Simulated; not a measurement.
# GaN/AlN: band offsets and transmission through a thin layer, part 4 of 5

Wanted: offsets, T(E) and decay with thickness for GaN/AlN. The lead is GaN zinc blende(111) and the layer set into it AlN zinc blende(111), on a common net of side 3.217 Å (+0.0 % and +3.4 % against typed lattice constants near PBE's). Layer spacings come from each crystal relaxed along the normal on that net, and the joins take bond lengths estimated from both crystals. The first steps treat the bulk crystals alone. A measured valence offset exists (0.60 eV, GaN higher) and is compared at the end.

PBE DFT, plane waves, PAW files (the session's first sound run).

So far, slowest decay in the lead, at its filling level (Å⁻¹): step 6 (T(E) of the stack, stack GaN 14 / AlN 2, barrier thickness …) 0.115.

## 10. Transmission through the layer, stack GaN 14 / AlN 10, barrier thickness 12.59 Å

Level of this step: PBE DFT, plane waves, PAW files; ballistic transmission by layer matching, the first crystal as both leads.

System of this step: GaN (14) / AlN (10). The cell holds 24 atoms: 12 N, 7 Ga and 5 Al. Cell: a = 3.217 Å, b = 3.217 Å, c = 30.952 Å, α = 90.0°, β = 90.0°, γ = 120.0°. Regions: 0: GaN, 14 atoms (7 N and 7 Ga); 1: AlN, 10 atoms (5 N and 5 Al). The structure's axis is c.

A thicker layer on the same net, with the same lead.

Input file input.yaml:

```yaml
crystal:
  lattice:
    - [3.217, 0.0, 0.0]
    - [-1.6085, 2.786003724, 0.0]
    - [0.0, 0.0, 30.9516998795]
  atoms:
    - { symbol: "N", position: [0.0, 0.0, 0.0] }
    - { symbol: Ga, position: [0.3333333333, 0.6666666667, 0.0211991616] }
    - { symbol: "N", position: [0.3333333333, 0.6666666667, 0.0848438888] }
    - { symbol: Ga, position: [0.6666666667, 0.3333333333, 0.1060430504] }
    - { symbol: "N", position: [0.6666666667, 0.3333333333, 0.1696877776] }
    - { symbol: Ga, position: [0.0, 0.0, 0.1908869392] }
    - { symbol: "N", position: [0.0, 0.0, 0.2545316665] }
    - { symbol: Ga, position: [0.3333333333, 0.6666666667, 0.2757308281] }
    - { symbol: "N", position: [0.3333333333, 0.6666666667, 0.3393755553] }
    - { symbol: Ga, position: [0.6666666667, 0.3333333333, 0.3605747169] }
    - { symbol: "N", position: [0.6666666667, 0.3333333333, 0.4242194441] }
    - { symbol: Ga, position: [0.0, 0.0, 0.4454186057] }
    - { symbol: "N", position: [0.0, 0.0, 0.5090633329] }
    - { symbol: Ga, position: [0.3333333333, 0.6666666667, 0.5302624945] }
    - { symbol: "N", position: [0.3333333333, 0.6666666667, 0.5931254468] }
    - { symbol: Al, position: [0.6666666667, 0.3333333333, 0.6125859091] }
    - { symbol: "N", position: [0.6666666667, 0.3333333333, 0.6743440025] }
    - { symbol: Al, position: [0.0, 0.0, 0.6938044648] }
    - { symbol: "N", position: [0.0, 0.0, 0.7555625581] }
    - { symbol: Al, position: [0.3333333333, 0.6666666667, 0.7750230204] }
    - { symbol: "N", position: [0.3333333333, 0.6666666667, 0.8367811138] }
    - { symbol: Al, position: [0.6666666667, 0.3333333333, 0.8562415761] }
    - { symbol: "N", position: [0.6666666667, 0.3333333333, 0.9179996694] }
    - { symbol: Al, position: [0.0, 0.0, 0.9374601317] }
kpoints:
  mp_grid: { grid: [12, 12, 1] }
scf:
  occupations: { method: fixed }
  max_iter: 120
hamiltonian:
  xc: pbe
output:
  eigenvalues: true
  dos: { projected: true, e_range: [-5, 7], de: 0.05 }
  transmission:
    leads: [[6, 8]]
    kpoints: [[0.0, 0.0]]
    e_range: [-1.5, 3.5]
    de: 0.06
  write_potential: true
  write_density: true
  volumetric_format: npy
checkpoint:
  write: b10.run
  compress: false
  write_wavefunctions: false
```

On the command line:

```
$ dft run input.yaml --threads 4 --pin off --max-ram 16384MiB --backend cpu --events-out ev --progress --plain --runs-dir out
```

Numbers of over 12 decimals in the logs are rounded to 6 here.

Log:

```text
[...]
Crystal: 24 atoms, lattice volume = 277.407 Å³
Basis set: ecut = 420 eV, 5527 PW (Γ)
Bands: 107, of which v1, the nominal top of the filled ones, is band 83 counted from 1 (82 counted from 0)
Symmetry: 6 space group operations
[...]
k-points: 19 of 144 (time reversal used)
[...]
k-point 18: bands = [... 79 lower, 6.3685, 6.5995, 6.6075, 6.6178, 13.4524, 13.4688, 13.5549, 13.6757, ... 20 higher]
--- Transmission ---
  basis      : 85 plane waves across, 43 finite elements along
  points     : 1, as listed
[...]
channels       : 0.000000e0 a spin
[...]
slowest decay  : 0.1143 /Å at (0.0000, 0.0000)
  junction   : crystal 0 to crystal 0, 9.19 to 37.52 Å
    transmission   : 0.000000e0 a spin
[...]
[key lines of the parts left out:]
SCF converged after 8 iterations
Free energy (F): -33796.072513 eV
Fermi energy:    8.361738 eV
```

Elapsed: 14 s, on 4 threads of AMD EPYC 9R14 (Zen 4), shared host; peak memory 1.2 GiB; 53 s of CPU time.

At the listed wavevectors the lead's channels close after -0.00 eV and open again at +1.62 eV (grid energies). At +1.82 eV, 0.2 eV over the upper of these grid energies, the mean transmission is 0.025, and at -0.20 eV it is 0.049. In the worse lead the potential repeats within 33 meV, which the program flags as too much for a lead, so a field runs through the lead, as a polar stacking gives, or the lead is short.

## 11. Comparing the runs

Times are for 4 threads of AMD EPYC 9R14 (Zen 4), shared host. The runs compared:

| no. | barrier thickness (Å) | potential step in the lower lead (meV) | time | memory (GiB) |
| --- | --- | --- | --- | --- |
| 1 | 2.54 | 8.6 | 11 s | 0.93 |
| 2 | 5.05 | 17.4 | 7.3 s | 0.87 |
| 3 | 7.57 | 24 | 19 s | 1.2 |
| 4 | 10.08 | 29.3 | 23 s | 1.3 |
| 5 | 12.59 | 33.4 | 14 s | 1.2 |

The runs together. Table of transmission, mean over the listed wavevectors by energy, zero at the highest filled level on the SCF mesh:

```csv
energy (eV),2.54,5.05,7.57,10.08,12.59
-1.50,0.859,0.717,0.723,0.870,0.999
-1.32,0.860,0.695,0.646,0.722,0.898
-1.08,0.861,0.667,0.553,0.522,0.567
-0.90,0.861,0.648,0.491,0.399,0.353
-0.72,1.16,0.651,0.436,0.304,0.217
-0.60,1.19,0.632,0.399,0.252,0.157
-0.48,1.17,0.605,0.361,0.207,0.115
-0.30,1.07,0.549,0.296,0.147,0.0691
-0.12,0.888,0.432,0.197,0.0833,0.0340
0.00,0.548,0.194,0.0659,0.0224,0.00767
0.12,0,0,0,0,0
0.30,0,0,0,0,0
0.48,0,0,0,0,0
0.72,0,0,0,0,0
0.90,0,0,0,0,0
1.08,0,0,0,0,0
1.26,0,0,0,0,0
1.50,0,0,0,0,0
1.68,0.620,0.234,0.0864,0.0320,0.0118
1.86,0.791,0.417,0.182,0.0732,0.0286
2.10,0.858,0.542,0.283,0.135,0.0614
2.28,0.884,0.607,0.360,0.199,0.107
2.46,0.901,0.661,0.442,0.289,0.191
2.70,0.918,0.721,0.558,0.460,0.416
2.88,0.927,0.758,0.644,0.619,0.684
3.06,0.934,0.787,0.725,0.781,0.924
3.30,0.938,0.814,0.818,0.944,0.990
3.48,0.937,0.824,0.877,0.997,0.919
```

## 12. Aligning the bands

This step: Band offsets by the line-up of averaged potentials, PBE DFT, plane waves, PAW files.

The middles of both crystals in the thickest stack are taken as bulk-like. The averaged potential there ties each bulk run's band edges to one scale.

Input file align.yaml:

```yaml
offset:
  left: { bulk: { run: GaN.run }, window: [5.897, 11.149], period: 2.6261 }
  right: { bulk: { run: AlN.run }, window: [21.928, 26.125], period: 2.5139 }
  interface: { run: b10.run, axis: 3 }
```

On the command line:

```
$ dft align-bands align.yaml -- --threads 4 --pin off
```

Log:

```text
valence offset -0.749 eV, conduction offset +0.760 eV (right less left)
  left: levels by pbe on the potential of pbe; from 5.90 to 11.15 Å its average varies by 0.0665 eV and climbs by -0.0665; the bulk's density to 0.00 %
  right: levels by pbe on the potential of pbe; from 21.93 to 26.12 Å its average varies by 0.0861 eV and climbs by +0.0861; the bulk's density to 0.00 %
  line-up +0.0804 eV
  of the cell's run: the potential's macroscopic average varies by 0.0665 eV from 5.897 to 11.149 Å, more than 0.03 eV: the crystal is too thin there to have an interior, or the window reaches out of it, or the period is not the layers'; the potential's macroscopic average varies by 0.0861 eV from 21.928 to 26.125 Å, more than 0.03 eV: the crystal is too thin there to have an interior, or the window reaches out of it, or the period is not the layers'
```

The job ended after 0.08 s (4 threads).

This step gave:

```
valence-band offset                            : -0.7494 eV
conduction-band offset                         : 0.7605 eV
line-up of the mean potentials                 : 0.08037 eV
climb of the potential across the left window  : -0.06647 eV
climb of the potential across the right window : 0.08607 eV
```

The valence offset is -0.75 eV. The program warns that the averaged potential varies by up to 0.086 eV inside a window, over its limit of 0.03 eV, so these middles are not quite bulk-like. The climbs have opposite signs, a built-in field, so the offset depends on where the windows lie. By hand: the valence edge lies +4.101 eV from the mean potential in the first crystal and +3.271 eV in the second, and the means differ by +0.080 eV across the join, so the offset is (+3.271) − (+4.101) + (+0.080) = -0.749 eV.

## 13. The alignment as a diagram

This step: Band alignment, PBE DFT, plane waves, PAW files.

No new run: the edges on one scale.

The band alignment (eV, zero at the valence edge of the left side):

```csv
,conduction bottom,valence top
GaN (PBE),1.54,0.00
AlN (PBE),2.30,-0.75
```

## 14. Relaxation

This step: PBE DFT, plane waves, PAW files.

The stack is relaxed at a fixed cell, since the spacings at the joins were only estimated. The total length stays as laid. The atoms in the middle of the lead are held.

Changes to input.yaml since step 10:

```diff
@@ -38,15 +38,7 @@
 output:
-  eigenvalues: true
-  dos: { projected: true, e_range: [-5, 7], de: 0.05 }
-  transmission:
-    leads: [[6, 8]]
-    kpoints: [[0.0, 0.0]]
-    e_range: [-1.5, 3.5]
-    de: 0.06
-  write_potential: true
-  write_density: true
-  volumetric_format: npy
-checkpoint:
-  write: b10.run
-  compress: false
-  write_wavefunctions: false
+  eigenvalues: false
+  forces: true
+relax:
+  f_tol: 0.03
+  max_steps: 40
+  constraints: [{ sites: [2, 3, 4, 5, 6, 7, 8, 9, 10, 11] }]
```

On the command line:

```
$ dft run input.yaml --threads 4 --pin off --max-ram 16384MiB --backend cpu --events-out ev --progress --plain --runs-dir out
```

Log:

```text
settings of this run that can trade accuracy for cost: output.eigenvalues: false. Do not mix this run's numbers with those of runs without the same settings; the input reference describes each key
[...]
Crystal: 24 atoms, lattice volume = 277.407 Å³
Basis set: ecut = 420 eV, 5527 PW (Γ), exchange–correlation on 48×48×432 points (8 copies of the dense FFT grid, shifted against one another)
Bands: 107, of which v1, the nominal top of the filled ones, is band 83 counted from 1 (82 counted from 0)
Symmetry: 6 space group operations
[...]
k-points: 19 of 144 (time reversal used)
[...]
SCF iter   1: F=—  HF=-33796.075583 eV  |F-HF|=—  |Δ(HF+E_count)|=         —  Δρ=9.19e-4  dr2=2.46e-2  ethr=1.77e-3  ⟨swp⟩=4.8  Hψ=6597  notcnv=0  defer=402
[...]
SCF iter   6: F=-33796.072602 eV  HF=-33796.072602 eV  |F-HF|=1.97e-7  |Δ(HF+E_count)|=   1.14e-6  Δρ=1.87e-5  dr2=6.72e-7  ethr=4.29e-9  ⟨swp⟩=2.0  Hψ=6399  notcnv=0
SCF 1 converged in 6 iterations: F = -33796.072602 eV  dr2 = 6.72e-7
[...]
relax step   1: F+E_penalty+E_count = -33796.07260247 eV  Δ(F+E_penalty+E_count) = +0.000e0 eV  max|allowed force component| = 5.940e-1 eV/Å  Δτ_max = 0.0000 Å  (6 SCF iters, dr2 threshold 2.25e-5 eV, accepted)
[...]
SCF iter   4: F=-33796.086911 eV  HF=-33796.086919 eV  |F-HF|=8.29e-6  |Δ(HF+E_count)|=   3.91e-5  Δρ=7.25e-5  dr2=1.61e-5  ethr=1.33e-8  ⟨swp⟩=2.8  Hψ=7026  notcnv=0
SCF 2 converged in 4 iterations: F = -33796.086911 eV  dr2 = 1.61e-5
relax step   2: F+E_penalty+E_count = -33796.08691077 eV  Δ(F+E_penalty+E_count) = -1.431e-2 eV  max|allowed force component| = 2.790e-1 eV/Å  Δτ_max = 0.0227 Å  (4 SCF iters, dr2 threshold 2.21e-5 eV, accepted)
SCF iter   1: F=—  HF=-33796.092687 eV  |F-HF|=—  |Δ(HF+E_count)|=         —  Δρ=1.38e-3  dr2=5.90e-3  ethr=3.34e-5  ⟨swp⟩=3.5  Hψ=3920  notcnv=0  defer=342
[...]
SCF iter   5: F=-33796.091610 eV  HF=-33796.091611 eV  |F-HF|=1.63e-6  |Δ(HF+E_count)|=   2.12e-7  Δρ=2.57e-5  dr2=1.48e-6  ethr=2.93e-9  ⟨swp⟩=4.1  Hψ=6654  notcnv=0
SCF 3 converged in 5 iterations: F = -33796.091610 eV  dr2 = 1.48e-6
[...]
relax step   3: F+E_penalty+E_count = -33796.09160979 eV  Δ(F+E_penalty+E_count) = -4.699e-3 eV  max|allowed force component| = 2.553e-2 eV/Å  Δτ_max = 0.0182 Å  (5 SCF iters, dr2 threshold 4.87e-6 eV, accepted)
[...]
SCF iter   4: F=-33796.091611 eV  HF=-33796.091611 eV  |F-HF|=2.47e-8  |Δ(HF+E_count)|=   6.09e-8  Δρ=4.33e-6  dr2=5.31e-8  ethr=6.02e-11  ⟨swp⟩=3.8  Hψ=5403  notcnv=0
SCF 4 converged in 4 iterations: F = -33796.091611 eV  dr2 = 5.31e-8
relax step   4: F+E_penalty+E_count = -33796.09161102 eV  Δ(F+E_penalty+E_count) = -1.222e-6 eV  max|allowed force component| = 2.583e-2 eV/Å  Δτ_max = 0.0000 Å  (4 SCF iters, accepted)
SCF converged after 4 iterations
Free energy (F): -33796.091611 eV
[...]
Internal energy: -33796.091611 eV  (E = F + TS)
E sigma→0 (E₀):  -33796.091611 eV
Fermi energy:    8.269098 eV
[...]
--- Forces (eV/Å), atoms counted from 1 ---
  atom   1  N     -0.00000000     0.00000000     0.00771966
  atom   2  Ga     0.00000000    -0.00000000     0.00209716
  atom   3  N     -0.00000000     0.00000000     0.02245908
  atom   4  Ga     0.00000000    -0.00000000    -0.02992692
  atom   5  N     -0.00000000     0.00000000     0.02378211
  atom   6  Ga     0.00000000    -0.00000000    -0.02500924
  atom   7  N     -0.00000000     0.00000000     0.02561436
  atom   8  Ga     0.00000000    -0.00000000    -0.02583503
  atom   9  N     -0.00000000     0.00000000     0.02609295
  atom  10  Ga     0.00000000    -0.00000000    -0.02612737
  atom  11  N     -0.00000000     0.00000000     0.02806205
  atom  12  Ga     0.00000000    -0.00000000    -0.02237854
  atom  13  N     -0.00000000     0.00000000    -0.00266795
  atom  14  Ga     0.00000000    -0.00000000     0.00668392
  atom  15  N     -0.00000000     0.00000000     0.01431707
  atom  16  Al     0.00000000    -0.00000000    -0.00683683
  atom  17  N     -0.00000000     0.00000000    -0.00175585
  atom  18  Al     0.00000000    -0.00000000    -0.00401816
  atom  19  N     -0.00000000     0.00000000    -0.00843402
  atom  20  Al     0.00000000    -0.00000000     0.00631050
  atom  21  N     -0.00000000     0.00000000    -0.00501057
  atom  22  Al     0.00000000    -0.00000000     0.01413611
  atom  23  N     -0.00000000     0.00000000     0.00649593
  atom  24  Al     0.00000000    -0.00000000    -0.02583201
  max |Σ_I F_I| component: 6.16e-5 eV/Å
--- Relaxed structure (4 steps of the walk, 4 accepted, 0 SCFs on fresh bases) ---
  F+E_penalty+E_count = -33796.09161102 eV   max|allowed force component| = 2.583e-2 eV/Å
  atoms:
    - { symbol: N, position: [0, 0, -0.000282259] }
    - { symbol: Ga, position: [0.333333, 0.666667, 0.021241] }
    - { symbol: N, position: [0.333333, 0.666667, 0.0848438888] }
    - { symbol: Ga, position: [0.666667, 0.333333, 0.1060430504] }
    - { symbol: N, position: [0.666667, 0.333333, 0.1696877776] }
    - { symbol: Ga, position: [0.0, 0.0, 0.1908869392] }
    - { symbol: N, position: [0.0, 0.0, 0.2545316665] }
    - { symbol: Ga, position: [0.333333, 0.666667, 0.2757308281] }
    - { symbol: N, position: [0.333333, 0.666667, 0.3393755553] }
    - { symbol: Ga, position: [0.666667, 0.333333, 0.360575] }
    - { symbol: N, position: [0.666667, 0.333333, 0.424219] }
    - { symbol: Ga, position: [0.0, 0.0, 0.4454186057] }
    - { symbol: N, position: [0, 0, 0.509068] }
    - { symbol: Ga, position: [0.333333, 0.666667, 0.530382] }
    - { symbol: N, position: [0.333333, 0.666667, 0.594449] }
    - { symbol: Al, position: [0.666667, 0.333333, 0.613486] }
    - { symbol: N, position: [0.666667, 0.333333, 0.675224] }
    - { symbol: Al, position: [0, 0.0, 0.694782] }
    - { symbol: N, position: [0, 0, 0.756480] }
    - { symbol: Al, position: [0.333333, 0.666667, 0.776011] }
    - { symbol: N, position: [0.333333, 0.666667, 0.837700] }
    - { symbol: Al, position: [0.666667, 0.333333, 0.857241] }
    - { symbol: N, position: [0.666667, 0.333333, 0.918957] }
    - { symbol: Al, position: [0, 0, 0.938366] }
[...]
```

Run time: 20 s. Hardware: 4 threads; peak memory 1.1 GiB.

Relaxation path:

| step | energy less that of the first step (eV) | largest force component (eV/Å) |
| --- | --- | --- |
| 1 | 0.0000 | 0.5940 |
| 2 | -0.0143 | 0.2790 |
| 3 | -0.0190 | 0.0255 |
| 4 | -0.0190 | 0.0258 |

Forces are held to the 6 operations that the run works with; a distortion that breaks them can't arise in this run.

The atoms that moved most (Å):

```
atom     dx     dy     dz  length
 N15  0.000  0.000  0.041   0.041
Al22  0.000  0.000  0.031   0.031
Al20  0.000  0.000  0.031   0.031
Al18  0.000  0.000  0.030   0.030
 N23  0.000  0.000  0.030   0.030
 N21  0.000  0.000  0.028   0.028
 N19  0.000  0.000  0.028   0.028
Al24  0.000  0.000  0.028   0.028
```

Final coordinates:

```xyz
24
Lattice="3.2170 0.0000 0.0000 -1.6085 2.7860 0.0000 0.0000 0.0000 30.9517" Properties=species:S:1:pos:R:3 pbc="T T T"
N     0.0000    0.0000   -0.0087
Ga    0.0000    1.8573    0.6574
N     0.0000    1.8573    2.6261
Ga    1.6085    0.9287    3.2822
N     1.6085    0.9287    5.2521
Ga    0.0000    0.0000    5.9083
N     0.0000    0.0000    7.8782
Ga    0.0000    1.8573    8.5343
N     0.0000    1.8573   10.5043
Ga    1.6085    0.9287   11.1604
N     1.6085    0.9287   13.1303
Ga    0.0000    0.0000   13.7865
N     0.0000    0.0000   15.7565
Ga    0.0000    1.8573   16.4162
N     0.0000    1.8573   18.3992
Al    1.6085    0.9287   18.9884
N     1.6085    0.9287   20.8993
Al    0.0000    0.0000   21.5047
N     0.0000    0.0000   23.4143
Al    0.0000    1.8573   24.0188
N     0.0000    1.8573   25.9282
Al    1.6085    0.9287   26.5331
N     1.6085    0.9287   28.4433
Al    0.0000    0.0000   29.0440
```

This step gave:

- free energy: -33796.0916 eV
- Fermi energy: 8.269 eV

The largest force component on a free atom ends at 0.026 eV/Å.

[end of part 4 of 5]

[Logs are printed without paths, hosts, clocks, repeated set-up lines and the standing remarks that a program may print on its own settings, such as how far it seeks lower states.]

[Hosts, paths, dates, database ids (printed as entryN), source tags and the programs' standing remarks are cut or masked in the printed files.]
